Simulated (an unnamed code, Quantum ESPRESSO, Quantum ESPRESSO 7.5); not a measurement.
**Al(111), 5 layers, one monolayer of Si on hcp sites: vacuum level and surface dipole**

How much energy does it take to lift an electron out of Al(111), 5 layers, one monolayer of Si on hcp sites, and how far do the settings matter?

Program: Quantum ESPRESSO 7.5. Level of theory: plane-wave DFT, PBE, GBRV ultrasoft pseudopotentials (geometry and cross-check by the unnamed code with PAW datasets; geometry under PBE). Results are calculated unless marked as measured.

## (1) Set-up

The cell holds 6 atoms: 5 Al and 1 Si. Its edges and angles: a = 2.864 Å, b = 2.864 Å, c = 28.353 Å, α = 90.0°, β = 90.0°, γ = 60.0°. It derives from Al. Vacuum lies along c.

As a file:

```cif
data_structure
_symmetry_space_group_name_H-M 'P 1'
_symmetry_Int_Tables_number 1
_cell_length_a 2.8638
_cell_length_b 2.8638
_cell_length_c 28.3531
_cell_angle_alpha 90.000
_cell_angle_beta 90.000
_cell_angle_gamma 60.000
_cell_volume 201.38
loop_
_atom_site_label
_atom_site_type_symbol
_atom_site_fract_x
_atom_site_fract_y
_atom_site_fract_z
_atom_site_occupancy
Al1 Al 0.66667 0.66667 0.29274 1
Al2 Al 0.00000 0.00000 0.37521 1
Al3 Al 0.33333 0.33333 0.45768 1
Al4 Al 0.66667 0.66667 0.54015 1
Al5 Al 0.00000 0.00000 0.62262 1
Si6 Si 0.66667 0.66667 0.68002 1
```

## (2) Relaxation with the unnamed code

The geometry comes first, from a plane-wave PAW code, so that the later runs on this slab share one structure.

File input.yaml:

```yaml
crystal:
  lattice:
    - [2.8637824638, 0.0, 0.0]
    - [1.4318912319, 2.4801083646, 0.0]
    - [0.0, 0.0, 28.3530743609]
  atoms:
    - { symbol: Al, position: [0.6666666667, 0.6666666667, 0.2927372141] }
    - { symbol: Al, position: [0.0, 0.0, 0.3752068807] }
    - { symbol: Al, position: [0.3333333333, 0.3333333333, 0.4576765474] }
    - { symbol: Al, position: [0.6666666667, 0.6666666667, 0.540146214] }
    - { symbol: Al, position: [0.0, 0.0, 0.6226158806] }
    - { symbol: Si, position: [0.6666666667, 0.6666666667, 0.680015912] }
kpoints:
  mp_grid: { grid: [12, 12, 1] }
hamiltonian:
  xc: pbe
scf:
  occupations: { method: fermi_dirac, width: 0.1 }
  convergence: { dr2_threshold: 1.0e-08 }
efield:
  axis: 3
  dipole_correction: true
  ramp_position: 0.97
  ramp_width: 0.04
relax:
  f_tol: 0.01
  constraints: [{ sites: [0, 1, 2] }]
output:
  write_potential: true
  write_density: true
  volumetric_format: npy
```

The run is started by

```console
dft run input.yaml --threads 2 --pin off --max-ram 4096MiB --backend cpu --events-out ev --progress --plain --runs-dir out
```

Numbers of over 12 decimals in the logs are rounded to 6 here.

Log:

```text
Engine: dft, aarch64-unknown-linux-gnu
Pseudopotentials: kind: paw
Pseudopotential: Al, paw, valence charge 3, recommended cutoff 420 eV (normal), Al.paw
Pseudopotential: Si, paw, valence charge 4, recommended cutoff 420 eV (normal), Si.paw
Functional definition: PBE
  parameter kappa = 0.804
  parameter beta = 0.066725
  exchange = pbe_x(kappa = kappa, mu = beta*pi^2/3)
  correlation = pbe_c(beta = beta)
Crystal: 6 atoms, lattice volume = 201.377 Å³
Basis set: ecut = 420 eV, 3959 PW (Γ), exchange–correlation on 40×40×384 points (8 copies of the dense FFT grid, shifted against one another)
Bands: 16, of which v1, the nominal top of the filled ones, is band 10 counted from 1 (9 counted from 0)
Symmetry: 6 space group operations
Space group: P3m1 (ITA 156), of the structure as read, at distance tolerance 5.9e-5 Å
k-points: 19 of 144 (time reversal used)
Non-local potential: Al, projectors of the file, l = 0: 2, l = 1: 2, l = 2: 1
Non-local potential: Si, projectors of the file, l = 0: 2, l = 1: 2, l = 2: 2
PAW form: soft (Blöchl's): semilocal exchange-correlation on the pseudo side does not see the compensation charge
PAW one-centre angular grid: Al, 110 points (default); XC on 64 Gauss nodes
PAW one-centre angular grid: Si, 110 points (default); XC on 64 Gauss nodes
Initial density: superposition of atomic densities (neutral atoms: chi_scale 0, normalization atom), corrected by the library's trained network
Initial wavefunctions: pseudopotential atomic-orbital guess
Functional: x = pbe(κ = 0.804, μ = 0.219515), c = pbe(β = 0.066725)
SCF iter   1: F=—  HF=-3321.362623 eV  |F-HF|=—  |Δ(HF+E_count)|=         —  Δρ=3.00e-3  dr2=8.45e-1  ethr=1.77e-3  p=-0.047 e·Å  D=-4.26e-2 V/Å  ΔV_dip=1.21 eV  dr2_dipole=4.87e-1  V_vac-E_F(+/−)=5.16/3.96 eV  ⟨swp⟩=9.1  Hψ=2495  notcnv=0
efield: sawtooth ramp at fractional position 0.9700 (set: `efield.ramp_position`, or a place that a band, a saddle search or an elastic batch's reference lends), width 0.0400; the density the first Hamiltonian is built on has a dipole p = -0.047 e·Å; the dipole correction subtracts the counter field D = -4.26e-2 V/Å, which shifts the + side's vacuum level by +1.21 eV against the − side's; the planar-averaged density in the ramp window peaks in size at 1.1e-5 e/Å³
preconditioner: auto → LDOS  [metal: Δε(μ)=0.021 eV  Ē_g=7.183 eV  σ=0.100 eV  W_gap=0.05  n_scr=16 (ndim 8)  ℏωp=11.4 eV  f_vac=0.449  D(μ)=2.59/eV (n_scr^D=12)  β→1.0]
SCF iter   2: F=—  HF=-3321.344564 eV  |F-HF|=—  |Δ(HF+E_count)|=   1.81e-2  Δρ=1.38e-3  dr2=2.05e-2  ethr=1.77e-3  p=-0.023 e·Å  D=-2.04e-2 V/Å  ΔV_dip=0.58 eV  dr2_dipole=1.12e-2  V_vac-E_F(+/−)=4.72/4.14 eV  ⟨swp⟩=1.3  Hψ=477  notcnv=0  defer=9
SCF iter   3: F=—  HF=-3321.343951 eV  |F-HF|=—  |Δ(HF+E_count)|=   6.13e-4  Δρ=4.29e-4  dr2=1.80e-3  ethr=1.08e-4  p=-0.027 e·Å  D=-2.45e-2 V/Å  ΔV_dip=0.70 eV  dr2_dipole=1.57e-4  V_vac-E_F(+/−)=4.83/4.13 eV  ⟨swp⟩=2.7  Hψ=491  notcnv=0  defer=9
SCF iter   4: F=—  HF=-3321.343661 eV  |F-HF|=—  |Δ(HF+E_count)|=   2.90e-4  Δρ=8.44e-5  dr2=3.00e-5  ethr=9.45e-6  p=-0.026 e·Å  D=-2.32e-2 V/Å  ΔV_dip=0.66 eV  dr2_dipole=1.20e-5  V_vac-E_F(+/−)=4.79/4.13 eV  ⟨swp⟩=2.4  Hψ=449  notcnv=0  defer=9
SCF iter   5: F=—  HF=-3321.343696 eV  |F-HF|=—  |Δ(HF+E_count)|=   3.44e-5  Δρ=1.77e-5  dr2=2.05e-6  ethr=1.58e-7  p=-0.026 e·Å  D=-2.32e-2 V/Å  ΔV_dip=0.66 eV  dr2_dipole=1.40e-10  V_vac-E_F(+/−)=4.79/4.13 eV  ⟨swp⟩=2.4  Hψ=533  notcnv=0  defer=9
SCF iter   6: F=—  HF=-3321.343717 eV  |F-HF|=—  |Δ(HF+E_count)|=   2.19e-5  Δρ=4.02e-6  dr2=9.19e-8  ethr=1.08e-8  p=-0.026 e·Å  D=-2.31e-2 V/Å  ΔV_dip=0.65 eV  dr2_dipole=9.04e-10  V_vac-E_F(+/−)=4.79/4.14 eV  ⟨swp⟩=2.3  Hψ=481  notcnv=0  defer=9
SCF iter   7: F=-3321.343718 eV  HF=-3321.343718 eV  |F-HF|=7.68e-9  |Δ(HF+E_count)|=   1.07e-7  Δρ=9.40e-7  dr2=4.18e-9  ethr=5.26e-11  p=-0.026 e·Å  D=-2.31e-2 V/Å  ΔV_dip=0.65 eV  dr2_dipole=5.79e-11  V_vac-E_F(+/−)=4.79/4.14 eV  ⟨swp⟩=10.9  Hψ=2199  notcnv=0
SCF 1 converged in 7 iterations: F = -3321.343718 eV  dr2 = 4.18e-9
  greatest PAW one-centre occupation: 0.710 electrons in one spin orbital (limit 2), on the Si atom at site 5 (counted from 0), in its partial waves of l = 0
relax step   1: F+E_penalty+E_count = -3321.34371761 eV  Δ(F+E_penalty+E_count) = +0.000e0 eV  max|allowed force component| = 3.711e0 eV/Å  Δτ_max = 0.0000 Å  (7 SCF iters, accepted)
Initial density: handed on by an earlier stage of this run
Initial wavefunctions: those handed on with the density
SCF iter   1: F=—  HF=-3321.923082 eV  |F-HF|=—  |Δ(HF+E_count)|=         —  Δρ=5.34e-3  dr2=1.58e0  ethr=3.10e-3  p=-0.026 e·Å  D=-2.31e-2 V/Å  ΔV_dip=0.65 eV  dr2_dipole=7.04e-1  V_vac-E_F(+/−)=4.66/4.00 eV  ⟨swp⟩=4.6  Hψ=1362  notcnv=0  defer=8
efield: sawtooth ramp at fractional position 0.9700 (set: `efield.ramp_position`, or a place that a band, a saddle search or an elastic batch's reference lends), width 0.0400; the density the first Hamiltonian is built on has a dipole p = -0.026 e·Å; the dipole correction subtracts the counter field D = -2.31e-2 V/Å, which shifts the + side's vacuum level by +0.65 eV against the − side's; the planar-averaged density in the ramp window peaks in size at 5.4e-8 e/Å³
preconditioner: auto → LDOS  [metal: Δε(μ)=0.073 eV  Ē_g=7.107 eV  σ=0.100 eV  W_gap=0.18  n_scr=16 (ndim 8)  ℏωp=11.4 eV  f_vac=0.440  D(μ)=1.99/eV (n_scr^D=12)  β→1.0]
SCF iter   2: F=—  HF=-3321.885365 eV  |F-HF|=—  |Δ(HF+E_count)|=   3.77e-2  Δρ=4.13e-3  dr2=5.66e-1  ethr=3.10e-3  p=-0.027 e·Å  D=-2.43e-2 V/Å  ΔV_dip=0.69 eV  dr2_dipole=2.01e-1  V_vac-E_F(+/−)=4.86/4.17 eV  ⟨swp⟩=2.9  Hψ=628  notcnv=0  defer=10
SCF iter   3: F=—  HF=-3321.858570 eV  |F-HF|=—  |Δ(HF+E_count)|=   2.68e-2  Δρ=6.07e-4  dr2=4.01e-3  ethr=2.98e-3  p=-0.021 e·Å  D=-1.92e-2 V/Å  ΔV_dip=0.55 eV  dr2_dipole=3.67e-5  V_vac-E_F(+/−)=4.64/4.09 eV  ⟨swp⟩=1.8  Hψ=342  notcnv=0  defer=10
SCF iter   4: F=—  HF=-3321.857715 eV  |F-HF|=—  |Δ(HF+E_count)|=   8.55e-4  Δρ=1.93e-4  dr2=1.56e-4  ethr=2.11e-5  p=-0.023 e·Å  D=-2.05e-2 V/Å  ΔV_dip=0.58 eV  dr2_dipole=2.37e-6  V_vac-E_F(+/−)=4.67/4.09 eV  ⟨swp⟩=2.1  Hψ=601  notcnv=0  defer=10
SCF iter   5: F=—  HF=-3321.857754 eV  |F-HF|=—  |Δ(HF+E_count)|=   3.87e-5  Δρ=5.64e-5  dr2=2.76e-5  ethr=8.20e-7  p=-0.023 e·Å  D=-2.07e-2 V/Å  ΔV_dip=0.59 eV  dr2_dipole=7.84e-10  V_vac-E_F(+/−)=4.67/4.09 eV  ⟨swp⟩=2.3  Hψ=487  notcnv=0  defer=10
[...]
SCF iter   2: F=—  HF=-3322.176079 eV  |F-HF|=—  |Δ(HF+E_count)|=   3.61e-2  Δρ=4.25e-3  dr2=2.93e-1  ethr=3.10e-3  p=-0.025 e·Å  D=-2.29e-2 V/Å  ΔV_dip=0.65 eV  dr2_dipole=4.81e-2  V_vac-E_F(+/−)=4.72/4.07 eV  ⟨swp⟩=3.0  Hψ=676  notcnv=0  defer=7
SCF iter   3: F=—  HF=-3322.149199 eV  |F-HF|=—  |Δ(HF+E_count)|=   2.69e-2  Δρ=8.26e-4  dr2=6.67e-3  ethr=1.54e-3  p=-0.017 e·Å  D=-1.52e-2 V/Å  ΔV_dip=0.43 eV  dr2_dipole=1.12e-3  V_vac-E_F(+/−)=4.46/4.03 eV  ⟨swp⟩=3.1  Hψ=506  notcnv=0  defer=7
SCF iter   4: F=—  HF=-3322.147433 eV  |F-HF|=—  |Δ(HF+E_count)|=   1.77e-3  Δρ=2.27e-4  dr2=1.54e-4  ethr=3.51e-5  p=-0.019 e·Å  D=-1.74e-2 V/Å  ΔV_dip=0.49 eV  dr2_dipole=4.28e-5  V_vac-E_F(+/−)=4.52/4.03 eV  ⟨swp⟩=2.2  Hψ=621  notcnv=0  defer=6
SCF iter   5: F=—  HF=-3322.147529 eV  |F-HF|=—  |Δ(HF+E_count)|=   9.56e-5  Δρ=3.74e-5  dr2=1.74e-5  ethr=8.09e-7  p=-0.019 e·Å  D=-1.74e-2 V/Å  ΔV_dip=0.49 eV  dr2_dipole=6.72e-6  V_vac-E_F(+/−)=4.51/4.02 eV  ⟨swp⟩=2.8  Hψ=546  notcnv=0  defer=6
SCF iter   6: F=—  HF=-3322.147549 eV  |F-HF|=—  |Δ(HF+E_count)|=   2.02e-5  Δρ=1.13e-5  dr2=3.99e-7  ethr=9.14e-8  p=-0.019 e·Å  D=-1.74e-2 V/Å  ΔV_dip=0.49 eV  dr2_dipole=6.82e-8  V_vac-E_F(+/−)=4.51/4.02 eV  ⟨swp⟩=1.7  Hψ=426  notcnv=0  defer=6
SCF iter   7: F=—  HF=-3322.147564 eV  |F-HF|=—  |Δ(HF+E_count)|=   1.51e-5  Δρ=2.66e-6  dr2=6.69e-8  ethr=2.10e-9  p=-0.019 e·Å  D=-1.74e-2 V/Å  ΔV_dip=0.49 eV  dr2_dipole=1.24e-8  V_vac-E_F(+/−)=4.51/4.02 eV  ⟨swp⟩=2.2  Hψ=500  notcnv=0  defer=6
SCF iter   8: F=-3322.147564 eV  HF=-3322.147564 eV  |F-HF|=4.24e-9  |Δ(HF+E_count)|=   2.29e-8  Δρ=6.63e-7  dr2=2.49e-9  ethr=5.26e-11  p=-0.019 e·Å  D=-1.74e-2 V/Å  ΔV_dip=0.49 eV  dr2_dipole=4.86e-11  V_vac-E_F(+/−)=4.51/4.02 eV  ⟨swp⟩=8.4  Hψ=2207  notcnv=0
SCF 3 converged in 8 iterations: F = -3322.147564 eV  dr2 = 2.49e-9
  greatest PAW one-centre occupation: 0.698 electrons in one spin orbital (limit 2), on the Si atom at site 5 (counted from 0), in its partial waves of l = 0
relax step   3: F+E_penalty+E_count = -3322.14756413 eV  Δ(F+E_penalty+E_count) = -2.898e-1 eV  max|allowed force component| = 4.014e-1 eV/Å  Δτ_max = 0.1930 Å  (8 SCF iters, accepted)
[...]
relax step   4: F+E_penalty+E_count = -3322.17174366 eV  Δ(F+E_penalty+E_count) = -2.418e-2 eV  max|allowed force component| = 6.457e-2 eV/Å  Δτ_max = 0.1954 Å  (8 SCF iters, accepted)
SCF iter   1: F=—  HF=-3322.172784 eV  |F-HF|=—  |Δ(HF+E_count)|=         —  Δρ=3.71e-4  dr2=3.84e-3  ethr=1.38e-4  p=-0.019 e·Å  D=-1.69e-2 V/Å  ΔV_dip=0.48 eV  dr2_dipole=9.80e-4  V_vac-E_F(+/−)=4.47/3.99 eV  ⟨swp⟩=2.4  Hψ=899  notcnv=0  defer=6
efield: sawtooth ramp at fractional position 0.9700 (set: `efield.ramp_position`, or a place that a band, a saddle search or an elastic batch's reference lends), width 0.0400; the density the first Hamiltonian is built on has a dipole p = -0.019 e·Å; the dipole correction subtracts the counter field D = -1.69e-2 V/Å, which shifts the + side's vacuum level by +0.48 eV against the − side's; the planar-averaged density in the ramp window peaks in size at 4.4e-8 e/Å³
preconditioner: auto → LDOS  [metal: Δε(μ)=0.062 eV  Ē_g=7.018 eV  σ=0.100 eV  W_gap=0.15  n_scr=16 (ndim 8)  ℏωp=11.4 eV  f_vac=0.429  D(μ)=2.37/eV (n_scr^D=12)  β→1.0]
SCF iter   2: F=—  HF=-3322.172533 eV  |F-HF|=—  |Δ(HF+E_count)|=   2.51e-4  Δρ=2.49e-4  dr2=4.97e-4  ethr=2.02e-5  p=-0.018 e·Å  D=-1.66e-2 V/Å  ΔV_dip=0.47 eV  dr2_dipole=1.10e-7  V_vac-E_F(+/−)=4.46/3.99 eV  ⟨swp⟩=2.3  Hψ=582  notcnv=0  defer=6
SCF iter   3: F=—  HF=-3322.172489 eV  |F-HF|=—  |Δ(HF+E_count)|=   4.35e-5  Δρ=6.06e-5  dr2=4.20e-5  ethr=2.62e-6  p=-0.019 e·Å  D=-1.71e-2 V/Å  ΔV_dip=0.48 eV  dr2_dipole=4.32e-6  V_vac-E_F(+/−)=4.48/3.99 eV  ⟨swp⟩=2.2  Hψ=469  notcnv=0  defer=6
SCF iter   4: F=—  HF=-3322.172511 eV  |F-HF|=—  |Δ(HF+E_count)|=   2.18e-5  Δρ=1.47e-5  dr2=8.44e-7  ethr=2.21e-7  p=-0.019 e·Å  D=-1.70e-2 V/Å  ΔV_dip=0.48 eV  dr2_dipole=2.15e-8  V_vac-E_F(+/−)=4.47/3.99 eV  ⟨swp⟩=1.8  Hψ=398  notcnv=0  defer=6
SCF iter   5: F=—  HF=-3322.172530 eV  |F-HF|=—  |Δ(HF+E_count)|=   1.85e-5  Δρ=2.52e-6  dr2=1.75e-8  ethr=4.44e-9  p=-0.019 e·Å  D=-1.70e-2 V/Å  ΔV_dip=0.48 eV  dr2_dipole=1.26e-9  V_vac-E_F(+/−)=4.47/3.99 eV  ⟨swp⟩=2.3  Hψ=512  notcnv=0  defer=6
SCF iter   6: F=-3322.172530 eV  HF=-3322.172530 eV  |F-HF|=3.41e-9  |Δ(HF+E_count)|=   2.82e-8  Δρ=6.58e-7  dr2=2.27e-9  ethr=5.26e-11  p=-0.019 e·Å  D=-1.70e-2 V/Å  ΔV_dip=0.48 eV  dr2_dipole=4.25e-11  V_vac-E_F(+/−)=4.47/3.99 eV  ⟨swp⟩=10.2  Hψ=2077  notcnv=0
SCF 5 converged in 6 iterations: F = -3322.172530 eV  dr2 = 2.27e-9
relax step   5: F+E_penalty+E_count = -3322.17252958 eV  Δ(F+E_penalty+E_count) = -7.859e-4 eV  max|allowed force component| = 8.720e-3 eV/Å  Δτ_max = 0.0250 Å  (6 SCF iters, accepted)
NSCF: frozen V_eff on 19 k-points
the band table was solved once a step of the walk had ended and its energy, with any forces and stress, was formed, with the checks that follow a solve (2759 applications of the Hamiltonian). They found nothing against the state; the energy, forces and stress were not computed again (output.eigenvalues in the input reference)
SCF converged after 6 iterations
Free energy (F): -3322.172530 eV
Harris-Foulkes:  -3322.172530 eV  (|F-HF|=3.41e-9)
Internal energy: -3322.093473 eV  (E = F + TS)
E sigma→0 (E₀):  -3322.133001 eV
Entropy (-TS):   -0.079057 eV (-13.176 meV/atom)
Fermi energy:    1.877648 eV
Dipole field:    D = -0.016965 V/Å  (p = -0.018880 e·Å, saw-weighted, corrected)
Work function:   Φ+ = 4.4727 eV   Φ− = 3.9917 eV
Levels:          The Fermi level and band energies are counted from a zero that moves with the ramp; work functions are not
--- Per-component energies (eV) ---
  E_band       = -49.246694
  E_kinetic    = 149.487213
  E_local      = -5405.932510  (includes V_loc(G=0)·N_el)
  E_nonlocal   = 77.437463
  E_hartree    = 2669.167785
  E_xc         = -251.938015
  E_vxc        = -188.852810  (∫ρ·V_xc dr)
  E_paw        = -2848.493031  (= ΣΔE_a)
  E_vpaw       = -19.888930  (= ΣTr[D̂ρ^β])
  E_aug_tail   = -0.000004  (compensation charges beyond the density's cutoff)
  E_efield     = 0.000160  (sawtooth field / dipole correction)
  E_vefield    = 0.167639  (∫n·V_field dr)
  E_ewald      = 2288.177466
  E_smearing   = -0.079057  (= −TS)
  E_closure    = 0.000000  (closes the sum)
  Σ components = -3322.172530   (vs F -3322.172530, Δ=0.00e0)
--- Forces (eV/Å), atoms counted from 1 ---
  atom   1  Al     0.00000000     0.00000000     0.01490769
  atom   2  Al    -0.00000000     0.00000000     0.08979599
  atom   3  Al    -0.00000000    -0.00000000    -0.10288412
  atom   4  Al    -0.00000000    -0.00000000     0.00038147
  atom   5  Al     0.00000000    -0.00000000    -0.00871950
  atom   6  Si    -0.00000000     0.00000000     0.00652174
  max |Σ_I F_I| component: 3.26e-6 eV/Å
--- Band table (eV; the first three rows and the last of 19) ---
  k-point 0: bands = [... 6 lower, -2.0668, 0.0637, 2.2631, 4.3302, 5.5267, 6.2820, 6.5058, 8.0025, ... 2 higher]
  k-point 1: bands = [... 6 lower, -1.9118, 0.2187, 2.4149, 4.4812, 5.6877, 6.4400, 6.6664, 8.1163, ... 2 higher]
  k-point 2: bands = [... 6 lower, -1.4477, 0.6793, 2.8582, 4.8901, 5.6681, 6.1698, 6.8199, 7.0800, ... 2 higher]
  k-point 18: bands = [... 6 lower, -0.4739, -0.4571, -0.4066, 0.3706, 0.3916, 0.9930, 1.8319, 2.3570, ... 2 higher]
--- Relaxed structure (5 steps of the walk, 5 accepted, 0 SCFs on fresh bases) ---
  F+E_penalty+E_count = -3322.17252958 eV   max|allowed force component| = 8.720e-3 eV/Å
  atoms:
    - { symbol: Al, position: [0.666667, 0.666667, 0.292737] }
    - { symbol: Al, position: [-2.1587669922548894e-17, -2.1587669922548894e-17, 0.375207] }
    - { symbol: Al, position: [0.333333, 0.333333, 0.4576765474] }
    - { symbol: Al, position: [0.666667, 0.666667, 0.539317] }
    - { symbol: Al, position: [-2.1587669922548894e-17, -2.158766992254889e-17, 0.621933] }
    - { symbol: Si, position: [0.666667, 0.666667, 0.699308] }
```

Run time: 14 s. Hardware: 2 threads of Arm Neoverse V2, shared host; peak memory 0.39 GiB.

Relaxation path:

```csv
step,energy less that of the first step (eV),largest force component (eV/Å)
1,0.0000,3.7110
2,-0.5141,1.9904
3,-0.8038,0.4014
4,-0.8280,0.0646
5,-0.8288,0.0087
```

Forces are held to the 6 operations that the run works with; a distortion that breaks them can't arise in this run.

The atoms that moved most (Å):

```csv
atom,dx,dy,dz,length
Si6,0.000,0.000,0.547,0.547
Al4,0.000,0.000,-0.023,0.023
Al5,0.000,0.000,-0.019,0.019
```

Final coordinates:

```xyz
6
Lattice="2.8638 0.0000 0.0000 1.4319 2.4801 0.0000 0.0000 0.0000 28.3531" Properties=species:S:1:pos:R:3
Al    2.8638    1.6534    8.3000
Al    0.0000    0.0000   10.6383
Al    1.4319    0.8267   12.9765
Al    2.8638    1.6534   15.2913
Al    0.0000    0.0000   17.6337
Si    2.8638    1.6534   19.8275
```

The relaxation lowers the energy by 138 meV an atom. Held were the atoms numbered 1, 2 and 3; the forces quoted are those on the free ones.

This step gave:

```
free energy                     : -3322.1725 eV
energy at zero smearing         : -3322.1330 eV
smearing term TS                : 0.07906 eV
Fermi energy                    : 1.878 eV
symmetry operations             : 6
work function of the upper face : 4.473 eV
work function of the lower face : 3.992 eV
dipole along the normal         : -0.01888 e·Å
```

(Continued in part 2 of 6.)

[Logs are printed without paths, hosts, clocks, repeated set-up lines and the standing remarks that a program may print on its own settings, such as how far it seeks lower states.]

[Hosts, paths, dates, database ids (printed as entryN), source tags and the programs' standing remarks are cut or masked in the printed files.]

[Maps of the electrostatic potential energy from the unnamed code leave out the sawtooth potential of an applied field or a dipole correction, so their vacuum need not be flat; planar profiles and work functions include it.]
